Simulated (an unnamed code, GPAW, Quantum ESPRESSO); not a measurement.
# Effective band structure of SrMgAl4Si4 (Mg on 50 % of the Sr sites, one arrangement), part 5 of 8

Aim: the bands of SrMgAl4Si4 (Mg on 50 % of the Sr sites, one arrangement) unfolded onto the small cell's zone, to see what the second element does to them.

unnamed code, Quantum ESPRESSO 7.5 and GPAW 26.7.0; DFT, PBEsol, plane-wave PAW, default files, scalar-relativistic (the session's first sound run).

So far. Step 3 (Unfolding onto the small cell): The largest force component on a free atom is 0.008 eV/Å, so the atoms are at rest for these settings too. At the Fermi level the DOS is 3.10 states/eV a cell, and on the broadened curves Si 3p holds 52 % of the total there. Step 4 (The same cell in Quantum ESPRESSO): The run ends at a pressure of 0.25 GPa, with forces up to 0.016 eV/Å.

The structure was built from a prototype and need not be the compound's stable phase.

### 5. Projected DOS and spectra

Level of this step: DFT, PBEsol, plane waves, ultrasoft GBRV pseudopotentials, scalar-relativistic (Quantum ESPRESSO).

projwfc.x splits the states by atom and shell, which the spectra need, since each shell has its own cross section.

Input file projwfc.in:

```
&projwfc
  prefix = 'pes'
  outdir = './tmp'
  filpdos = 'pes'
  ngauss = 0
  degauss = 0.00735
  DeltaE = 0.05
  Emin = -23.18
  Emax = 18.82
/
```

Command:

```bash
$ OMP_NUM_THREADS=1 mpirun -n 8 projwfc.x -in projwfc.in > projwfc.out
```

The program printed:

```text
[banner, memory and clock lines left out]
Program PROJWFC v.7.5 starts

          URL

     ./tmp/pes.save/

     IMPORTANT: XC functional enforced from input :
     Exchange-correlation= PBESOL
                           (   1   4  10   8   0   0   0)
     Any further DFT definition will be discarded
     Please, verify this is what you really want

     negative rho (up, down):  1.350E-01 0.000E+00

     Gaussian broadening (read from input): ngauss,degauss=   0    0.007350

     Calling projwave ....
     one sub-group per band group will be used

     linear algebra parallelized on   4 procs

  Problem Sizes
  natomwfc =          100
  nx       =           50
  nbnd     =           70
  nkstot   =          124
  npwx     =         1491
  nkb      =          290

     Atomic states used for projection
     (read from pseudopotential files):

     state #   1: atom   1 (Mg ), wfc  1 (l=0 m= 1)
     state #   2: atom   1 (Mg ), wfc  2 (l=1 m= 1)
     state #   3: atom   1 (Mg ), wfc  2 (l=1 m= 2)
     state #   4: atom   1 (Mg ), wfc  2 (l=1 m= 3)
     state #   5: atom   1 (Mg ), wfc  3 (l=0 m= 1)
     state #   6: atom   2 (Sr ), wfc  1 (l=0 m= 1)
     state #   7: atom   2 (Sr ), wfc  2 (l=1 m= 1)
     state #   8: atom   2 (Sr ), wfc  2 (l=1 m= 2)
     state #   9: atom   2 (Sr ), wfc  2 (l=1 m= 3)
     state #  10: atom   2 (Sr ), wfc  3 (l=2 m= 1)
     state #  11: atom   2 (Sr ), wfc  3 (l=2 m= 2)
     state #  12: atom   2 (Sr ), wfc  3 (l=2 m= 3)
     state #  13: atom   2 (Sr ), wfc  3 (l=2 m= 4)
     state #  14: atom   2 (Sr ), wfc  3 (l=2 m= 5)
     state #  15: atom   2 (Sr ), wfc  4 (l=0 m= 1)
     state #  16: atom   2 (Sr ), wfc  5 (l=1 m= 1)
     state #  17: atom   2 (Sr ), wfc  5 (l=1 m= 2)
     state #  18: atom   2 (Sr ), wfc  5 (l=1 m= 3)
     state #  19: atom   3 (Sr ), wfc  1 (l=0 m= 1)
     state #  20: atom   3 (Sr ), wfc  2 (l=1 m= 1)
     state #  21: atom   3 (Sr ), wfc  2 (l=1 m= 2)
     state #  22: atom   3 (Sr ), wfc  2 (l=1 m= 3)
     state #  23: atom   3 (Sr ), wfc  3 (l=2 m= 1)
     state #  24: atom   3 (Sr ), wfc  3 (l=2 m= 2)
     state #  25: atom   3 (Sr ), wfc  3 (l=2 m= 3)
     state #  26: atom   3 (Sr ), wfc  3 (l=2 m= 4)
     state #  27: atom   3 (Sr ), wfc  3 (l=2 m= 5)
     state #  28: atom   3 (Sr ), wfc  4 (l=0 m= 1)
     state #  29: atom   3 (Sr ), wfc  5 (l=1 m= 1)
     state #  30: atom   3 (Sr ), wfc  5 (l=1 m= 2)
     state #  31: atom   3 (Sr ), wfc  5 (l=1 m= 3)
     state #  32: atom   4 (Mg ), wfc  1 (l=0 m= 1)
     state #  33: atom   4 (Mg ), wfc  2 (l=1 m= 1)
     state #  34: atom   4 (Mg ), wfc  2 (l=1 m= 2)
     state #  35: atom   4 (Mg ), wfc  2 (l=1 m= 3)
     state #  36: atom   4 (Mg ), wfc  3 (l=0 m= 1)
     state #  37: atom   5 (Si ), wfc  1 (l=0 m= 1)
     state #  38: atom   5 (Si ), wfc  2 (l=1 m= 1)
     state #  39: atom   5 (Si ), wfc  2 (l=1 m= 2)
     state #  40: atom   5 (Si ), wfc  2 (l=1 m= 3)
     state #  41: atom   6 (Si ), wfc  1 (l=0 m= 1)
     state #  42: atom   6 (Si ), wfc  2 (l=1 m= 1)
     state #  43: atom   6 (Si ), wfc  2 (l=1 m= 2)
     state #  44: atom   6 (Si ), wfc  2 (l=1 m= 3)
     state #  45: atom   7 (Si ), wfc  1 (l=0 m= 1)
     state #  46: atom   7 (Si ), wfc  2 (l=1 m= 1)
     state #  47: atom   7 (Si ), wfc  2 (l=1 m= 2)
     state #  48: atom   7 (Si ), wfc  2 (l=1 m= 3)
     state #  49: atom   8 (Si ), wfc  1 (l=0 m= 1)
     state #  50: atom   8 (Si ), wfc  2 (l=1 m= 1)
     state #  51: atom   8 (Si ), wfc  2 (l=1 m= 2)
     state #  52: atom   8 (Si ), wfc  2 (l=1 m= 3)
[...]
state #  61: atom  11 (Si ), wfc  1 (l=0 m= 1)
     state #  62: atom  11 (Si ), wfc  2 (l=1 m= 1)
     state #  63: atom  11 (Si ), wfc  2 (l=1 m= 2)
     state #  64: atom  11 (Si ), wfc  2 (l=1 m= 3)
     state #  65: atom  12 (Si ), wfc  1 (l=0 m= 1)
     state #  66: atom  12 (Si ), wfc  2 (l=1 m= 1)
     state #  67: atom  12 (Si ), wfc  2 (l=1 m= 2)
     state #  68: atom  12 (Si ), wfc  2 (l=1 m= 3)
     state #  69: atom  13 (Al ), wfc  1 (l=0 m= 1)
     state #  70: atom  13 (Al ), wfc  2 (l=1 m= 1)
     state #  71: atom  13 (Al ), wfc  2 (l=1 m= 2)
     state #  72: atom  13 (Al ), wfc  2 (l=1 m= 3)
     state #  73: atom  14 (Al ), wfc  1 (l=0 m= 1)
     state #  74: atom  14 (Al ), wfc  2 (l=1 m= 1)
     state #  75: atom  14 (Al ), wfc  2 (l=1 m= 2)
     state #  76: atom  14 (Al ), wfc  2 (l=1 m= 3)
     state #  77: atom  15 (Al ), wfc  1 (l=0 m= 1)
     state #  78: atom  15 (Al ), wfc  2 (l=1 m= 1)
     state #  79: atom  15 (Al ), wfc  2 (l=1 m= 2)
     state #  80: atom  15 (Al ), wfc  2 (l=1 m= 3)
     state #  81: atom  16 (Al ), wfc  1 (l=0 m= 1)
     state #  82: atom  16 (Al ), wfc  2 (l=1 m= 1)
     state #  83: atom  16 (Al ), wfc  2 (l=1 m= 2)
     state #  84: atom  16 (Al ), wfc  2 (l=1 m= 3)
[...]
state #  93: atom  19 (Al ), wfc  1 (l=0 m= 1)
     state #  94: atom  19 (Al ), wfc  2 (l=1 m= 1)
     state #  95: atom  19 (Al ), wfc  2 (l=1 m= 2)
     state #  96: atom  19 (Al ), wfc  2 (l=1 m= 3)
     state #  97: atom  20 (Al ), wfc  1 (l=0 m= 1)
     state #  98: atom  20 (Al ), wfc  2 (l=1 m= 1)
     state #  99: atom  20 (Al ), wfc  2 (l=1 m= 2)
     state # 100: atom  20 (Al ), wfc  2 (l=1 m= 3)

 k =  -0.0000000000 -0.0000000000  0.0000000000
==== e(   1) =   -69.42568 eV ====
     psi = 0.515*[#  32]+0.472*[#   1]+0.001*[#  15]+0.001*[#  28]+0.001*[#  10]

    |psi|^2 = 1.000
==== e(   2) =   -69.42567 eV ====
     psi = 0.515*[#   1]+0.472*[#  32]+0.002*[#  13]+0.002*[#  26]
    |psi|^2 = 1.000
==== e(   3) =   -36.38252 eV ====
     psi = 0.472*[#  33]+0.464*[#   2]+0.023*[#  34]+0.022*[#   3]+0.009*[#  35]
          +0.009*[#   4]
    |psi|^2 = 1.000
==== e(   4) =   -36.38246 eV ====
     psi = 0.472*[#   2]+0.464*[#  33]+0.022*[#   3]+0.022*[#  34]+0.009*[#   4]
          +0.009*[#  35]
    |psi|^2 = 1.000
==== e(   5) =   -36.37926 eV ====
     psi = 0.375*[#  35]+0.374*[#   4]+0.125*[#  34]+0.124*[#   3]
    |psi|^2 = 1.000
==== e(   6) =   -36.37864 eV ====
     psi = 0.376*[#   4]+0.375*[#  35]+0.124*[#   3]+0.124*[#  34]
    |psi|^2 = 1.000
==== e(   7) =   -36.37166 eV ====
     psi = 0.356*[#  34]+0.349*[#   3]+0.117*[#  35]+0.114*[#   4]+0.032*[#  33]
          +0.031*[#   2]
    |psi|^2 = 1.000
==== e(   8) =   -36.37162 eV ====
     psi = 0.356*[#   3]+0.349*[#  34]+0.117*[#   4]+0.114*[#  35]+0.032*[#   2]
          +0.031*[#  33]
    |psi|^2 = 1.000
==== e(   9) =   -27.89702 eV ====
     psi = 0.475*[#  19]+0.475*[#   6]+0.003*[#  14]+0.003*[#  27]+0.002*[#  42]
          +0.002*[#  46]+0.002*[#  54]+0.002*[#  66]+0.002*[#  70]+0.002*[#  82]
          +0.002*[#  90]+0.002*[#  94]
    |psi|^2 = 1.000
[...]
+0.002*[#  22]
[...]
+0.001*[#  22]
[...]
+0.002*[#  58]+0.002*[#  62]+0.002*[#   6]+0.002*[#  19]
[...]
+0.001*[#  86]+0.001*[#  98]
[...]
+0.003*[#  23]+0.001*[#  72]
[...]
+0.002*[#  82]+0.002*[#  90]+0.002*[#  94]
[...]
+0.001*[#  11]+0.001*[#  24]
[...]
+0.006*[#  24]
[...]
+0.001*[#  58]+0.001*[#  62]
[...]
+0.001*[#   6]+0.001*[#  19]
[...]
+0.001*[#  85]+0.001*[#  97]
[...]
+0.001*[#  68]
[...]
+0.005*[#  27]
[...]
+0.001*[#  98]
[...]
+0.001*[#  91]+0.001*[#  95]
[...]
+0.005*[#  91]+0.005*[#  95]+0.002*[#   9]+0.002*[#  22]
[...]
+0.002*[#  94]+0.002*[#  98]
[...]
+0.001*[#  55]+0.001*[#  67]
[...]
+0.001*[#  63]+0.001*[#  18]+0.001*[#  31]
[...]
+0.004*[#  92]+0.004*[#  96]
[...]
+0.002*[#  95]+0.002*[#  99]+0.001*[#   9]+0.001*[#  22]
[...]
+0.001*[#  42]+0.001*[#  46]+0.001*[#  54]+0.001*[#  66]
[...]
+0.003*[#  48]+0.003*[#  56]+0.003*[#  68]
[...]
+0.001*[#  89]+0.001*[#  93]
[...]
+0.001*[#  25]
[...]
+0.001*[#  40]+0.001*[#  52]+0.001*[#  60]+0.001*[#  64]
[...]
+0.002*[#  96]
[...]
+0.002*[#  84]+0.002*[#  92]+0.002*[#  96]
[...]
+0.001*[#  88]+0.001*[# 100]
[...]
+0.002*[#  47]+0.002*[#  55]+0.002*[#  67]
[...]
+0.001*[#  69]+0.001*[#  81]+0.001*[#  89]+0.001*[#  93]
[...]
+0.001*[#  91]+0.001*[#  95]+0.001*[#  99]
[...]
+0.001*[#  21]
[...]
+0.003*[#  92]+0.003*[#  96]
[...]
+0.001*[#  93]+0.001*[#  69]+0.001*[#  89]
[...]
+0.001*[#  83]+0.001*[#  91]+0.001*[#  95]
[...]
k =  -0.0000000000 -0.2833039129  0.0000000000
[...]
psi = 0.523*[#  32]+0.462*[#   1]+0.001*[#  31]+0.001*[#  18]
[...]
+0.001*[#  31]
[...]
psi = 0.375*[#  35]+0.374*[#   4]+0.125*[#  34]+0.124*[#   3]
[...]
psi = 0.376*[#   4]+0.375*[#  35]+0.125*[#   3]+0.124*[#  34]
[...]
+0.001*[#  84]+0.001*[#  92]+0.001*[#  96]
[...]
+0.001*[#  14]+0.001*[#  18]+0.001*[#  27]+0.001*[#  31]
[...]
+0.001*[#  84]+0.001*[#  92]+0.001*[#  96]
[...]
+0.001*[#  54]+0.001*[#  66]
[...]
+0.001*[#  30]
[...]
+0.001*[#  27]
[...]
+0.002*[#  98]+0.001*[#   6]+0.001*[#  19]
[...]
+0.001*[#   6]+0.001*[#  19]
[...]
+0.001*[#  68]
[...]
+0.001*[#  92]+0.001*[#  96]+0.001*[#  11]+0.001*[#  24]
[...]
+0.002*[#  46]+0.002*[#  54]+0.002*[#  66]
[...]
+0.001*[#  20]
[...]
+0.002*[#  82]+0.002*[#  90]+0.002*[#  94]
[...]
+0.001*[#  62]+0.001*[#  16]+0.001*[#  29]
[...]
+0.001*[#  39]+0.001*[#  51]+0.001*[#  59]+0.001*[#  63]
[...]
+0.001*[#  10]+0.001*[#  23]
[...]
+0.002*[#  58]+0.002*[#  62]+0.001*[#  17]+0.001*[#  30]
[...]
+0.001*[#  31]
[...]
+0.001*[#  74]+0.001*[#  78]+0.001*[#  86]+0.001*[#  98]
[...]
+0.001*[#  89]+0.001*[#  93]
[...]
+0.002*[#  97]+0.002*[#  13]+0.002*[#  26]
[...]
+0.001*[#  93]+0.001*[#  97]+0.001*[#  14]+0.001*[#  27]
[...]
+0.001*[#  97]+0.001*[#  37]
[...]
+0.002*[#  45]+0.002*[#  53]+0.002*[#  65]
[...]
+0.001*[#  77]+0.001*[#  85]+0.001*[#  97]
[...]
+0.001*[#  88]+0.001*[# 100]+0.001*[#  12]+0.001*[#  25]
[...]
+0.001*[#  73]+0.001*[#  77]+0.001*[#  85]+0.001*[#  97]
[...]
+0.002*[#  92]+0.002*[#  96]+0.001*[#  16]+0.001*[#  29]
[...]
+0.001*[#  54]+0.001*[#  66]
[...]
+0.002*[#  70]+0.002*[#  82]+0.002*[#  90]+0.002*[#  94]
[...]
+0.007*[#  23]+
[... cut ...]
6]+0.050*[#  69]+0.050*[#  81]+0.050*[#  89]
[...]
+0.003*[#  57]+0.003*[#  61]
[...]
+0.001*[#  69]+0.001*[#  81]+0.001*[#  89]+0.001*[#  93]
[...]
+0.001*[#  28]
[...]
+0.001*[#  56]+0.001*[#  68]+0.001*[#  12]+0.001*[#  25]
[...]
+0.001*[#  94]
[...]
+0.001*[#  60]+0.001*[#  64]
[...]
+0.001*[#  49]+0.001*[#  57]+0.001*[#  61]
    |psi|^2 = 0.879
==== e(  58) =     9.46776 eV ====
     psi = 0.051*[#  76]+0.051*[#  80]+0.051*[#  88]+0.051*[# 100]+0.033*[#  12]
[...]
|psi|^2 = 0.891
==== e(  59) =     9.52431 eV ====
     psi = 0.041*[#  73]+0.041*[#  77]+0.041*[#  85]+0.041*[#  97]+0.037*[#  14]
[...]
+0.002*[#  71]+0.002*[#  83]+0.002*[#  91]+0.002*[#  95]
    |psi|^2 = 0.838
==== e(  60) =     9.81684 eV ====
     psi = 0.058*[#  69]+0.058*[#  81]+0.058*[#  89]+0.058*[#  93]+0.048*[#  11]
[...]
+0.002*[#  96]+0.002*[#  14]+0.002*[#  27]
    |psi|^2 = 0.872
==== e(  61) =     9.86971 eV ====
     psi = 0.063*[#  11]+0.063*[#  24]+0.026*[#  15]+0.026*[#  28]+0.021*[#  41]
[...]
+0.001*[#  37]+0.001*[#  49]+0.001*[#  57]+0.001*[#  61]
    |psi|^2 = 0.820
==== e(  62) =     9.90377 eV ====
     psi = 0.025*[#  10]+0.025*[#  23]+0.019*[#  40]+0.019*[#  52]+0.019*[#  60]
[...]
+0.002*[#  59]+0.002*[#  63]
    |psi|^2 = 0.800
==== e(  63) =    10.05132 eV ====
     psi = 0.060*[#  10]+0.060*[#  23]+0.040*[#  14]+0.040*[#  27]+0.022*[#  76]
[...]
+0.002*[#  93]
    |psi|^2 = 0.892
==== e(  64) =    10.42937 eV ====
     psi = 0.026*[#  41]+0.026*[#  45]+0.026*[#  53]+0.026*[#  65]+0.023*[#  74]
[...]
+0.008*[#  59]+0.008*[#  63]+0.008*[#  12]+0.008*[#  25]+0.007*[#  75]
          +0.007*[#  79]+0.007*[#  87]+0.007*[#  99]+0.005*[#  16]+0.005*[#  29]
          +0.005*[#  73]+0.005*[#  77]+0.005*[#  85]+0.005*[#  97]+0.002*[#  14]
          +0.002*[#  27]+0.002*[#  76]+0.002*[#  80]+0.002*[#  88]+0.002*[# 100]
          +0.002*[#  13]+0.002*[#  26]+0.002*[#  40]+0.002*[#  52]+0.002*[#  60]
          +0.002*[#  64]+0.001*[#  17]+0.001*[#  30]
    |psi|^2 = 0.766
==== e(  65) =    10.52304 eV ====
     psi = 0.060*[#  12]+0.060*[#  25]+0.028*[#  41]+0.028*[#  45]+0.028*[#  53]
          +0.028*[#  65]+0.022*[#  75]+0.022*[#  79]+0.022*[#  87]+0.022*[#  99]
          +0.019*[#  11]+0.019*[#  24]+0.015*[#  43]+0.015*[#  47]+0.015*[#  55]
          +0.015*[#  67]+0.015*[#  69]+0.015*[#  81]+0.015*[#  89]+0.015*[#  93]
          +0.014*[#  70]+0.014*[#  82]+0.014*[#  90
```

Numbers from this step:

```yaml
share_of_occupied_states_in_no_projected_shell: 0.0086 of the occupied states in the window
dos_at_the_fermi_level: 3.252 states/eV/cell
```

The DOS has structure finer than the step of the table below, so its rows give means over 1 eV, whole bins alone (the curve runs from -18.8 to 3.32 eV). Peaks (eV: height): total -17.0: 45.3, -7.7: 15.7, -2.5: 13.3, 2.6: 14.4; Si 3p -5.6: 3.39, -4.2: 3.57, -2.5: 6.56, -1.1: 8.52; Al 3p -7.7: 5.19, -2.5: 4.63, -2.0: 3.42, 2.6: 4.43; Si 3s -8.7: 2.89, -7.7: 7.84, -4.4: 1.20; Al 3s -10.0: 0.971, -8.8: 1.40, -5.6: 2.54, 1.2: 2.14.

* holds the states left over by the projection beside any projected weight of its own. DOS against E, zero at the Fermi level; means over each step; 7 of 11 lines; values in states/eV/cell:

```csv
E (eV),total,Si 3p,Al 3p,Si 3s,Al 3s,Sr 4d,Sr 5p
-18,0,0,0,0,0,0,0
-17,12.0,0.229,0.126,0.0598,0.0186,0.0246,0.0461
-16,7.7e-4,0,0,0,0,0,1.6e-5
-15,0,0,0,0,0,0,0
-14,0,0,0,0,0,0,0
-13,0,0,0,0,0,0,0
-12,0,0,0,0,0,0,0
-11,0.192,0.0103,0.0102,0.0640,0.0666,0.00127,0.0102
-10,2.83,0.235,0.419,0.872,0.782,0.0733,0.283
-9,4.88,0.378,1.22,1.67,0.866,0.237,0.338
-8,7.72,0.216,2.37,3.61,0.353,0.423,0.538
-7,0.376,0.00498,0.125,0.198,0.00347,0.0195,0.0212
-6,2.95,1.21,0.347,0.0955,0.875,0.198,0.145
-5,6.86,2.81,0.946,0.666,1.49,0.454,0.187
-4,7.16,2.94,1.65,0.885,0.864,0.371,0.148
-3,8.76,4.17,2.90,0.363,0.403,0.396,0.240
-2,10.9,5.83,3.05,0.363,0.330,0.771,0.169
-1,9.31,6.20,1.67,0.217,0.145,0.589,0.146
0,3.45,1.74,0.548,0.174,0.359,0.339,0.0278
1,8.05,1.15,1.98,0.663,1.48,1.09,0.136
2,10.7,1.82,3.01,0.749,1.34,1.53,0.232
```

Simulated valence spectra by photon energy, shown to 13 eV, since a deeper line would dwarf them at some energies; the 100 % can be that line's tail at the edge; this run's widths, added to any smearing of the DOS itself: Gaussian 0.45 eV, Lorentzian 0.2 eV plus 0.08 an eV of depth. Intensity against binding energy, zero at the Fermi level; values in % of the maximum within 13 eV:

```csv
binding energy (eV),21.2 eV,60 eV,1486.7 eV,8047.8 eV,9251.7 eV
-1.0,3.05,3.45,3.61,2.63,2.58
-0.5,5.92,6.37,5.72,3.74,3.65
0.0,25.3,25.5,19.0,10.2,9.90
0.5,51.4,58.6,37.4,17.1,16.4
1.0,82.8,93.0,58.2,25.9,24.8
1.5,99.5,99.3,66.3,31.2,30.1
2.0,93.5,96.9,67.4,34.9,33.8
2.5,80.4,94.6,66.6,37.3,36.3
3.0,63.3,79.7,59.7,36.7,36.0
3.5,51.3,66.7,59.5,42.6,42.0
4.0,55.8,67.0,71.2,56.1,55.6
4.5,59.7,67.4,78.3,63.9,63.4
5.0,57.4,60.9,73.4,60.0,59.6
5.5,50.4,51.7,63.6,51.8,51.3
6.0,29.4,30.6,40.3,33.8,33.5
6.5,15.5,17.4,27.5,25.2,25.1
7.0,18.2,22.0,39.9,38.9,38.8
7.5,35.3,43.3,81.8,81.5,81.4
8.0,41.9,51.9,98.8,98.9,98.9
8.5,36.1,46.2,87.6,87.8,87.8
9.0,30.3,38.8,74.0,73.8,73.8
9.5,22.8,30.3,59.5,59.6,59.5
10.0,16.4,23.6,48.7,49.4,49.4
10.5,10.2,15.8,35.5,36.5,36.4
11.0,5.55,8.97,23.3,24.0,23.9
11.5,-,5.68,18.2,18.7,18.5
12.0,-,4.38,17.4,17.9,17.6
12.5,-,3.88,18.7,19.3,19.0
```

Spectra as before, but with a recipe of its own (widths, and in some runs the light), which changes peak heights and what is resolved: Gaussian 0.45 eV, Lorentzian 0.2 eV plus 0.08 times the binding energy, unpolarised light, analyser at 60°, Fermi edge at 300 K; some photon energies differ too.

[end of part 5 of 8]

[Logs are printed without paths, hosts, clocks, repeated set-up lines and the standing remarks that a program may print on its own settings, such as how far it seeks lower states.]

[Hosts, paths, dates, database ids (printed as entryN), source tags and the programs' standing remarks are cut or masked in the printed files.]

[Maps of the electrostatic potential energy from the unnamed code leave out the sawtooth potential of an applied field or a dipole correction, so their vacuum need not be flat; work functions include it.]
